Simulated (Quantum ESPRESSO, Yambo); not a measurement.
Related calculations, starting from CF (chair-type functionalised monolayer).

The cell holds 4 atoms: 2 C and 2 F. Cell: a = 2.607 Å, b = 2.607 Å, c = 15.000 Å, α = 90.0°, β = 90.0°, γ = 120.0°. Vacuum lies along c.

```
C F
1.0
     2.60651    0.00000    0.00000
    -1.30325    2.25730    0.00000
     0.00000    0.00000   15.00000
C F
2 2
Cartesian
  0.0000 1.5049 7.7458
  1.3033 0.7524 7.2542
  0.0000 1.5049 9.1177
  1.3033 0.7524 5.8823
```

The structure was relaxed with PBE. The runs that relaxed it are not among those shown.

Gaps on the mesh. One mesh (9×9×1), Godby-Needs plasmon pole, 36 bands in every cell; biaxial strain per length. Bindings count from the shifted direct gap of the exciton run. Program: Yambo 5.3.0.

```
 run  strain (%)  PBE gap (eV)  G0W0 gap (eV)
-2 %          -2         3.126          6.929
-1 %          -1         3.169          6.929
+0 %           0         3.200          6.913
+2 %           2         3.228          6.827
+4 %           4         3.216          6.680
```

Fit the last column against the strain by a parabola and predict the withheld run, +1 % (strain = 1). How good is the prediction?

A parabola y = a + b x + c x² by least squares on 5 rows; the slopes between neighbouring rows, -0.0006, -0.0156, -0.0430 and -0.0736 eV per %, show how far the series bends.

G0W0: 6.912 −0.0253 x −0.0082 x² eV, with an r.m.s. residual of 0.001 eV. It predicts 6.878 eV; the run gave 6.877 eV, a miss of −0.001 eV, 0 % of the range of the series. The prediction is good.

At zero strain the slopes are +25 (PBE) and −25 (G0W0) meV per %.

Limits: not at the basis limit.

Wall times in the study that this comes from, which may hold more runs than are used here (PBE, CF, 4 atoms, cutoff 74 Ry), on shared hosts:

| program | run | k-mesh | bands | hardware | runs | wall time |
| --- | --- | --- | --- | --- | --- | --- |
| Quantum ESPRESSO's pw.x | SCF | 15×15×1 | – | 8 MPI ranks of Arm Neoverse V2 | 6 | 9.3 to 11 s each |
| Quantum ESPRESSO's pw.x | states at fixed density | 9×9×1 | 36 | 8 MPI ranks of Arm Neoverse V2 | 6 | 3.5 to 3.6 s each |

Each time is that of one step. Some steps read the files of earlier runs, which need not all be listed here.

[Paths, hosts, dates, memory and timing lines, banners, echoed tables and standing remarks are left out of the program output.]

[Logs are printed without paths, hosts, clocks, repeated set-up lines and the standing remarks that a program may print on its own settings, such as how far it seeks lower states.]

[Runs of the session that timed out or met a known fault of the program may be left out.]

[Hosts, paths, dates, database ids (printed as entryN), source tags and the programs' standing remarks are cut or masked in the printed files.]

[This study's Quantum ESPRESSO runs used version 7.5.]
